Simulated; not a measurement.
# Glassy Na2Si4O9 (210 atoms): cost and accuracy of settings, part 2 of 3

One fixed geometry of glassy Na2Si4O9 (210 atoms) is solved on a ladder of settings. A setting counts as converged where the r.m.s. difference of forces stays under 1 % of the r.m.s. force.

Kohn-Sham DFT, PBE, PAW (set soft_2), plane waves.

The cell: 28 Na, 126 O and 56 Si. The quench rate of 20 K/ps far exceeds what a furnace or splat quench reaches. The network of bonds at the start is that of the classical potential that made the cell. Sampling is at Γ alone, for a cell whose shortest periodic width is 14 Å.

So far. Step 4 (Functional r2SCAN (500 eV)): Forces differ from the reference by 133 meV/Å r.m.s., 11 % of their size; the pressure by -4.3 GPa and the gap by +0.53 eV. It took 69 s and 10 cycles; the reference's time can't be set against it, since the two runs asked for unlike analyses. Step 5 (Own harder PAW set (930 eV)): Forces differ from the reference by 5.8 meV/Å r.m.s., 0.48 % of their size; the pressure by -0.065 GPa.

**6. RPW86 exchange with PBE correlation+rVV10**

The model changes to rPW86 exchange with PBE correlation+rVV10: the semilocal functional is swapped along with the treatment of dispersion, so the differences belong to both.

This step: Kohn-Sham DFT, rPW86 exchange with PBE correlation+rVV10, PAW (set soft_2), plane waves.

Contents of input.yaml:

```yaml
crystal:
  lattice:
    - [14.3467, 0.0, 0.0]
    - [0.0, 14.3467, 0.0]
    - [0.0, 0.0, 14.3467]
  atoms:
    [... the 210 atom lines of step 2 ...]
kpoints:
  mp_grid: { grid: [1, 1, 1] }
hamiltonian:
  xc: { exchange: rpw86, correlation: pbe }
  dispersion: rvv10
scf:
  occupations: { method: fixed }
output:
  forces: true
  stress: true
  populations: true
  dos:
    method: { smearing: { sigma: 0.15 } }
    de: 0.1
    projected: { site_lists: { Na: [Na], O: [O], Si: [Si] } }
  eigenvalues: true
```

Command:

```sh
dft run input.yaml --threads 16 --pin off --max-ram 31232MiB --backend cpu --events-out ev --progress --plain --runs-dir out
```

Numbers of over 12 decimals in the logs are rounded to 6 here.

The program printed:

```text
[...]
Crystal: 210 atoms, lattice volume = 2952.950 Å³
Basis set: ecut = 420 eV, 57747 PW (Γ), exchange–correlation on 216×216×216 points (8 copies of the dense FFT grid, shifted against one another)
Bands: 826, of which v1, the nominal top of the filled ones, is band 616 counted from 1 (615 counted from 0)
Symmetry: 1 space group operations
[...]
k-points: 1
[...]
rVV10 density: all electrons in the spheres
[...]
SCF iter   1: F=—  HF=-150381.510319 eV  |F-HF|=—  |Δ(HF+E_count)|=         —  Δρ=8.42e-3  dr2=1.13e0  ethr=1.77e-3  ⟨swp⟩=4.0  Hψ=3087  notcnv=0  defer=207
[...]
SCF iter   9: F=—  HF=-150381.154452 eV  |F-HF|=—  |Δ(HF+E_count)|=   2.18e-6  Δρ=5.52e-6  dr2=7.88e-7  ethr=1.40e-10  ⟨swp⟩=2.0  Hψ=1190  notcnv=0  defer=205
SCF iter  10: F=-150381.154453 eV  HF=-150381.154453 eV  |F-HF|=1.27e-7  |Δ(HF+E_count)|=   2.11e-7  Δρ=9.33e-7  dr2=4.38e-8  ethr=8.12e-12  ⟨swp⟩=14.0  Hψ=5414  notcnv=0
SCF 1 converged in 10 iterations: F = -150381.154453 eV  dr2 = 4.38e-8
[...]
SCF converged after 10 iterations
Free energy (F): -150381.154453 eV
[...]
Internal energy: -150381.154453 eV  (E = F + TS)
E sigma→0 (E₀):  -150381.154453 eV
Fermi energy:    3.852775 eV
[...]
Σ components = -150381.154453   (vs F -150381.154453, Δ=0.00e0)
--- Forces (eV/Å), atoms counted from 1 ---
  atom   1  Na     0.21093391    -0.42215748     0.16077321
  atom   2  Na     0.32575365     0.45486347    -0.28404754
  atom   3  Na    -0.53223481     0.20135466     0.69043537
  atom   4  Na    -0.23045344    -0.18890285    -0.20338411
[...]
atom 210  Si     0.99326483     0.78804409    -0.42897820
  max |Σ_I F_I| component: 1.72e-3 eV/Å
--- Stress (GPa, compression-positive) ---
        4.935096       0.240425       0.226148
        0.240426       2.906493      -0.112032
        0.226144      -0.112039       3.297397
  P = ⅓ Tr σ = 3.7130 GPa (37.130 kbar)
--- Band table (eV) ---
[...]
--- Löwdin populations: 210 sites ---
  site symbol       q [e]
     0     Na      8.2040
     1     Na      8.2249
     2     Na      8.1869
[...]
209     Si      2.3329
  spilling = 0.010819 (of n_electrons = 1232.000000)
```

It took 46 s on 16 threads of Arm Neoverse V2, shared host; peak memory 6.2 GiB.

Keys that differ from the reference: hamiltonian.dispersion = "rvv10", hamiltonian.xc removed, hamiltonian.xc.correlation = "pbe" and hamiltonian.xc.exchange = "rpw86".

Forces differ from the reference by 49 meV/Å r.m.s., 4.1 % of their size; the pressure by -0.55 GPa and the gap by -0.26 eV.

**7. Support functions high**

With localised support functions most steps grow linearly with size, though the diagonalisation grows faster unless the density matrix is cut; this run measures error and cost at this size. Besides, the program derives a nominal cutoff of 631 eV for this run, against the reference's 420.

This step: Kohn-Sham DFT, PBE, PAW (set soft_2), localised support functions (high).

Edit input.yaml of step 6 so:

```diff
@@ -10,6 +10,8 @@
 hamiltonian:
-  xc: { exchange: rpw86, correlation: pbe }
-  dispersion: rvv10
+  xc: pbe
 scf:
   occupations: { method: fixed }
+  eigensolver: { kind: { support_functions: { accuracy: high } } }
+  mixing: { beta: 0.4 }
+  max_iter: 150
 output:
```

The program printed:

```text
Warning: scf.eigensolver.kind.support_functions: disabling space-group detection — the functions' gradient is summed over unrotated k-points, so no spatial operation reduces the k-mesh or symmetrises the density; time reversal is kept, so that k and −k are solved as one point where they differ and the mesh holds both, and exact exchange and, on two spinor components, a DFT+U term hold to it where the run has them: [...]
Warning: basis.ecutwfc = 631 eV, auto-derived: no grid that the accuracy of the support functions lays serves the files at the lower one that their records recommend; a deck with other species or settings can derive another value
settings of this run that can trade accuracy for cost: scf.eigensolver.kind.support_functions [...]
[...]
Crystal: 210 atoms, lattice volume = 2952.950 Å³
Basis set: ecut = 631 eV, 106143 PW (Γ), exchange–correlation on 288×288×288 points (8 copies of the dense FFT grid, shifted against one another)
Bands: 740, of which v1, the nominal top of the filled ones, is band 616 counted from 1 (615 counted from 0)
Symmetry: 1 space group operations
k-points: 1
[...]
SCF iter   1: F=—  HF=-148923.742785 eV  |F-HF|=—  |Δ(HF+E_count)|=         —  Δρ=1.07e-1  dr2=3.43e2  ethr=1.00e-1
[...]
SCF iter  20: F=—  HF=-148929.052933 eV  |F-HF|=—  |Δ(HF+E_count)|=   4.99e-4  Δρ=9.69e-7  dr2=3.66e-8  ethr=9.42e-12  κ⁻¹=2.6e-5(r=7)
SCF iter  21: F=-148929.053281 eV  HF=-148929.053281 eV  |F-HF|=2.42e-9  |Δ(HF+E_count)|=   3.48e-4  Δρ=5.00e-7  dr2=1.20e-8  ethr=2.97e-12
SCF 1 converged in 21 iterations: F = -148929.058674 eV  dr2 = 1.20e-8
[...]
output.dos: on the support functions the solved levels are converged up to 6.926 eV from the Fermi level, so that the curves end at 6.088 eV, below the run's highest bands: a larger scf.n_extra_bands or scf.max_iter (beside forces or a stress its default or more) can extend them
SCF converged after 21 iterations
Stability not checked: this state was not tested for a lower state beside it, because the mixer in use, unlike msr1, does not test its closes by its own steps (another_mixer; see scf.mixing.algorithm and scf.lower_state_search)
Free energy (F): -148929.058674 eV
[...]
Internal energy: -148929.058674 eV  (E = F + TS)
E sigma→0 (E₀):  -148929.058674 eV
Fermi energy:    4.004300 eV
[...]
Σ components = -148929.058674   (vs F -148929.058674, Δ=0.00e0)
--- Forces (eV/Å), atoms counted from 1 ---
  atom   1  Na     0.21617601    -0.42610480     0.15514161
  atom   2  Na     0.35484606     0.43593105    -0.27208329
  atom   3  Na    -0.51258772     0.21163324     0.66813721
  atom   4  Na    -0.24600367    -0.19997093    -0.20889137
[...]
atom 210  Si     1.08211427     0.79921945    -0.46960267
  max |Σ_I F_I| component: 4.77e-4 eV/Å
--- Stress (GPa, compression-positive) ---
        5.498523       0.236023       0.249333
        0.236023       3.452388      -0.124568
        0.249332      -0.124568       3.842631
  P = ⅓ Tr σ = 4.2645 GPa (42.645 kbar)
--- Band table (eV) ---
[...]
--- Löwdin populations: 210 sites ---
  site symbol       q [e]
     0     Na      8.1899
     1     Na      8.2149
     2     Na      8.1759
[...]
209     Si      2.3410
  spilling = 0.010959 (of n_electrons = 1232.000000)
[...]
```

Run time: 9.3 min. Hardware: 16 threads; peak memory 24 GiB; 2.4 h of CPU time.

The program notes that the band table was not solved further than the SCF left it and it switched symmetry off.

Keys that differ from the reference: support_functions.accuracy = "high", scf.max_iter = 150 and scf.mixing.beta = 0.4.

Forces differ from the reference by 0.45 meV/Å r.m.s., 0.037 % of their size, well within a tolerance of 1 %; the energy by -4.7 meV/atom. It took 9.3 min and 21 cycles; the reference's time can't be set against it, since the two runs asked for unlike analyses. The two runs also began from different starting densities, which bears on cycles and time.

**8. Cutoff 200 eV**

The basis is cut, and this run measures the price in accuracy. It goes from 420 to 200 eV.

This step: Kohn-Sham DFT, PBE, PAW (set soft_2), plane waves.

input.yaml, the sections that differ from step 7:

```yaml
scf:
  occupations: { method: fixed }
output:
  forces: true
  stress: true
  populations: intrinsic
  dos:
    method: { smearing: { sigma: 0.15 } }
    de: 0.1
    projected: { site_lists: { Na: [Na], O: [O], Si: [Si] } }
  eigenvalues: true
basis:
  ecutwfc: "200 eV"
# crystal, kpoints, hamiltonian: as in step 7
```

The program printed:

```text
Warning: basis.ecutwfc = 200 eV is below the records' recommended 420 eV, and the density's cutoff is lower with it unless basis.ecutrho_ratio is high enough to keep the records' density cutoff: compare with a run at a higher cutoff
[...]
Crystal: 210 atoms, lattice volume = 2952.950 Å³
Basis set: ecut = 200 eV, 18949 PW (Γ), exchange–correlation on 144×144×144 points (8 copies of the dense FFT grid, shifted against one another)
Bands: 826, of which v1, the nominal top of the filled ones, is band 616 counted from 1 (615 counted from 0)
Symmetry: 1 space group operations
[...]
k-points: 1
[...]
SCF iter   1: F=—  HF=-148063.231448 eV  |F-HF|=—  |Δ(HF+E_count)|=         —  Δρ=1.30e-1  dr2=1.98e2  ethr=1.77e-3  ⟨swp⟩=5.0  Hψ=2942  notcnv=0  defer=207
[...]
SCF iter  12: F=-147992.170679 eV  HF=-147992.170679 eV  |F-HF|=6.14e-9  |Δ(HF+E_count)|=   1.61e-7  Δρ=8.97e-7  dr2=2.23e-8  ethr=8.12e-12  ⟨swp⟩=13.0  Hψ=5040  notcnv=0
SCF 1 converged in 12 iterations: F = -147992.170679 eV  dr2 = 2.23e-8
[...]
SCF converged after 12 iterations
Free energy (F): -147992.170679 eV
[...]
Internal energy: -147992.170679 eV  (E = F + TS)
E sigma→0 (E₀):  -147992.170679 eV
Fermi energy:    4.083819 eV
[...]
--- Forces (eV/Å), atoms counted from 1 ---
  atom   1  Na     0.22270409    -0.46039201     0.18140504
  atom   2  Na     0.29624676     0.41620882    -0.02385227
  atom   3  Na    -0.53332187     0.09028881     0.40023862
  atom   4  Na    -0.11672393    -0.03740194    -0.20928088
  atom   5  Na     0.20965280    -0.13024304    -0.04769357
  atom   6  Na     0.07206084     0.18869993    -0.19669132
  atom   7  Na     0.17671662     0.22786997    -0.20723545
  atom   8  Na    -0.30116929     0.54642382    -0.21375857
  atom   9  Na     0.82210960     0.30256048    -0.34942345
  atom  10  Na     0.21804679     0.25973467     0.35875458
  atom  11  Na    -1.28673398     0.21894580     0.17052719
  atom  12  Na     0.27918863    -0.26326711    -0.18719158
  atom  13  Na     0.97062381     0.13832974    -0.40592847
  atom  14  Na    -0.64550034     0.17602041     0.08541579
[...]
atom 209  Si    -0.22226550    -0.37371612    -1.63748429
  atom 210  Si     1.43404754     0.95239440    -0.29986459
  max |Σ_I F_I| component: 3.57e-3 eV/Å
--- Stress (GPa, compression-positive) ---
        6.803615       0.063505       0.156836
        0.063503       5.385255       0.042738
        0.156838       0.042737       5.619401
  P = ⅓ Tr σ = 5.9361 GPa (59.361 kbar)
--- Band table (eV) ---
[...]
--- intrinsic populations: 210 sites ---
  site symbol       q [e]
     0     Na      8.1873
     1     Na      8.2078
     2     Na      8.1722
[...]
209     Si      2.2843
  spilling = -0.000000 (of n_electrons = 1232.000000)
```

Elapsed: 20 s, on 16 threads; peak memory 2.5 GiB.

The program notes that the cutoff lies under the one recommended for these potentials.

Forces differ from the reference by 283 meV/Å r.m.s., 24 % of their size, far over a tolerance of 1 %; the energy by +4457 meV/atom, the pressure by +1.7 GPa and the gap by -0.29 eV. The setting is coarser than the default on purpose.

**9. What each setting buys**

Each row is set against the plane-wave reference (Kohn-Sham DFT, PBE, PAW (set soft_2), plane waves; r.m.s. force component 1.20 eV/Å). Energies are set beside the reference only for runs with its functional, potentials and electron count. The program adds a Pulay correction for the finite basis to its stress, so pressure follows the cutoff otherwise than in a code without one. Times are for 16 threads of Arm Neoverse V2, shared host. The reference's time includes ELF and grids, which some other runs skip.

```csv
run,"Δ force, r.m.s. (meV/Å)",share of r.m.s. force (%),Δ energy (meV/atom),Δ pressure (GPa),Δ gap (eV),cycles,time,host memory (GiB)
reference,-,-,-,-,-,10,42 s,5.5
cutoff 500 eV,0.459,0.0383,-3.04,0.012,5.0e-4,10,49 s,6.8
functional r2SCAN (500 eV),133,11.1,-,-4.28,0.533,10,69 s,10
own harder PAW set (930 eV),5.77,0.482,-,-0.0653,-3.0e-4,13,2.3 min,17
rPW86 exchange with PBE correlation+rVV10,49.1,4.10,-,-0.553,-0.256,10,46 s,6.2
support functions high,0.448,0.0375,-4.68,-0.0012,3.0e-4,21,9.3 min,24
cutoff 200 eV,283,23.7,4457,1.67,-0.288,12,20 s,2.5
```

**10. What the reference run shows**

With the settings judged, the reference run is read for its physics.

Neighbours are counted within 2.12 Å (O-Si), 3.09 Å (O-Na).

Length of the force by element and coordination:

```csv
element,coordination,atoms,mean length of the force (eV/Å),spread,least,most
Na,all,28,0.657,0.367,0.195,1.57
Na,3,5,0.640,0.471,0.278,1.57
Na,4,7,0.758,0.333,0.380,1.41
Na,5,6,0.648,0.335,0.195,1.14
Na,6,6,0.703,0.312,0.198,0.951
Na,7,3,0.489,0.340,0.211,0.967
Na,8,1,0.315,0,0.315,0.315
O,all,126,1.73,0.89,0.228,4.59
O,2,46,1.51,0.758,0.228,3.63
O,3,53,1.69,0.797,0.336,3.95
O,4,24,2.17,1.05,0.785,4.59
O,5,3,2.16,1.35,0.694,3.95
Si,all,56,2.48,1.10,0.482,5.12
```

Löwdin charges by element and coordination (they lack the spilled electrons, 0.064 e an atom on average):

```csv
element,coordination,atoms,mean charge (e),spread,least,most
Na,all,28,0.81,0.0157,0.779,0.846
Na,3,5,0.813,0.0119,0.797,0.834
Na,4,7,0.805,0.0144,0.779,0.829
Na,5,6,0.802,0.0167,0.784,0.830
Na,6,6,0.817,0.0173,0.796,0.846
Na,7,3,0.817,0.007,0.81,0.826
Na,8,1,0.818,0,0.818,0.818
O,all,126,-0.845,0.0714,-1.02,-0.774
O,2,46,-0.807,0.0306,-0.948,-0.774
O,3,53,-0.834,0.0577,-1.02,-0.786
O,4,24,-0.925,0.0736,-0.996,-0.814
O,5,3,-0.992,0.0059,-0.998,-0.984
Si,all,56,1.74,0.0526,1.62,1.81
```

Density of states as counts of states in windows of 1 eV (from the Fermi level), total and the larger projections:

```csv
from (eV),to (eV),total,O p,Si p
-10,-9,28.5,19.9,2.8
-9,-8,43.0,31.8,6.6
-8,-7,71.5,55.4,13.9
-7,-6,17.5,13.6,3.2
-6,-5,87.2,73.3,7.5
-5,-4,131.4,116.6,7.0
-4,-3,137.1,126.9,4.4
-3,-2,109.5,103.8,2.3
-2,-1,68.9,64.9,1.7
-1,0,22.2,20.9,0.7
0,1,1.3,1.2,0.0
1,2,0.0,0.0,0.0
2,3,2.3,0.1,0.0
3,4,11.7,0.9,0.8
4,5,23.2,2.0,3.5
```

With fixed occupations the program's Fermi level is the highest filled level; weight inside the gap is the broadening of levels at its edges.

Between -26 and -10 eV lie 458 more states.

The stored curve holds about 1176 of the 1232 electrons; the rest, give or take the few that broadening carries across the Fermi level, lie in deeper levels below its range.

The levels nearest the highest filled one (over half full), pooled over k-points and spins:

```csv
level less the highest filled one (eV),occupation
-0.518,2
-0.405,2
-0.366,2
-0.154,2
-0.111,2
0,2
2.23,0
3.08,0
3.13,0
3.57,0
3.70,0
3.86,0
```

ELF in the ac plane at fractional y = 0.127, with atoms of Na and O and Si within 0.2 Å of it. It is the smooth field of the valence electrons, not physical close to the nuclei.

Ten even steps from '0' (0.00) to '9' (0.88), each cell a mean:
```
47875200378987324542112444200123332246542
79888500378887410000111000000135552000002
68887300035665300000000000000012321000002
13432344200000000000013320000233100000000
32137888861000025662046562001566500000023
75138967982000379897125541000244200000357
75115899862002698589500000000001356521257
32000122210001368887400000000027988973013
00001331000122333443211000000026977973000
00001331001578887313565300134422677520000
00000000001599789404787401588972024443100
24542001331158886202565302799983289788621
78896115887632343100111001467741389689614
97688338867961478752000000012100168875216
78886117888832888995100222000122001110003
13333443344202799985000122003656401344310
00148988520001477641000000004746504888873
10279879841000011000000000000232016975896
00036887410000000000000000000000014788863
00001232235552000000000000000111001234310
02333213789983013421000000001343200001100
13432103898972168985112444201234311378863
11231000356631597689327988610123202897796
11111000024431488888327999710122112897896
```
Columns run along a (14.3 Å), rows up along c (14.3 Å). Atoms in or near the plane, at fractional coordinates: Na at (0.74, 0.32), O at (0.23, 0.42), O at (0.86, 0.48), O at (0.16, 0.76), O at (0.41, 0.04), O at (0.90, 0.26), O at (0.82, 0.65), O at (0.91, 0.03), O at (0.04, 0.43), O at (0.42, 0.72), Si at (0.02, 0.02), Si at (0.80, 0.01).

Valence density in the ac plane at fractional y = 0.127, with atoms of Na and O and Si within 0.2 Å of it. It is the smooth field of the valence electrons, not physical close to the nuclei.

Values in units of 1e0 e/Å³, 13 rows by 16 columns, each cell a mean:
```
1.2 1.2 0.1 0.3 1.5 0.5 0.1 0.1 0.1 0.2 0.1 0.1 0.4 0.2 0.2 0.2
0.7 0.9 0.1 0.1 0.2 0.1 0.0 0.0 0.1 0.1 0.0 0.1 0.2 0.1 0.0 0.0
0.2 0.4 2.5 0.8 0.1 0.1 0.4 0.3 2.3 3.5 0.1 1.4 2.2 0.1 0.0 0.1
0.2 0.2 1.9 0.6 0.0 0.2 3.3 1.8 0.2 0.3 0.0 0.1 0.3 0.6 0.1 0.2
0.0 0.0 0.2 0.0 0.0 0.2 0.6 0.4 0.1 0.0 0.0 0.1 1.2 3.4 0.3 0.0
0.0 0.0 0.1 0.0 0.2 2.8 1.1 0.2 0.4 0.1 0.4 0.9 0.4 0.6 0.2 0.0
0.7 0.5 0.1 0.5 0.4 0.9 0.4 0.1 0.1 0.1 0.5 1.0 0.4 3.1 2.1 0.2
2.7 2.0 0.4 3.5 2.0 0.6 1.7 0.2 0.0 0.0 0.0 0.1 0.1 0.4 0.4 0.2
0.1 0.4 0.9 0.4 0.2 0.4 1.6 0.2 0.0 0.0 0.0 4.4 4.0 0.1 0.6 0.2
0.0 0.6 3.0 0.4 0.0 0.0 0.0 0.0 0.0 0.0 0.0 0.8 0.8 0.5 3.9 0.9
0.0 0.1 0.3 0.3 0.2 0.0 0.0 0.0 0.0 0.0 0.0 0.0 0.0 0.1 0.3 0.1
0.2 0.3 0.1 1.2 1.8 0.2 0.9 0.4 0.1 0.2 0.1 0.2 0.2 0.1 0.5 0.3
0.2 0.2 0.1 0.2 0.5 0.5 3.5 1.6 0.6 1.7 0.4 0.2 0.3 0.4 3.5 1.9
```
Columns run along a (14.3 Å), rows up along c (14.3 Å). Atoms in or near the plane, at fractional coordinates: Na at (0.74, 0.32), O at (0.23, 0.42), O at (0.86, 0.48), O at (0.16, 0.76), O at (0.41, 0.04), O at (0.90, 0.26), O at (0.82, 0.65), O at (0.91, 0.03), O at (0.04, 0.43), O at (0.42, 0.72), Si at (0.02, 0.02), Si at (0.80, 0.01).

Mean Löwdin charges: Na +0.81, O -0.85, Si +1.74 e (they miss 1.1 % of the electrons, so they add up to more than the cell's charge).

(Part 2 of 3 ends here.)

[Logs are printed without paths, hosts, clocks, repeated set-up lines and the standing remarks that a program may print on its own settings, such as how far it seeks lower states.]

[Hosts, paths, dates, database ids (printed as entryN), source tags and the programs' standing remarks are cut or masked in the printed files.]
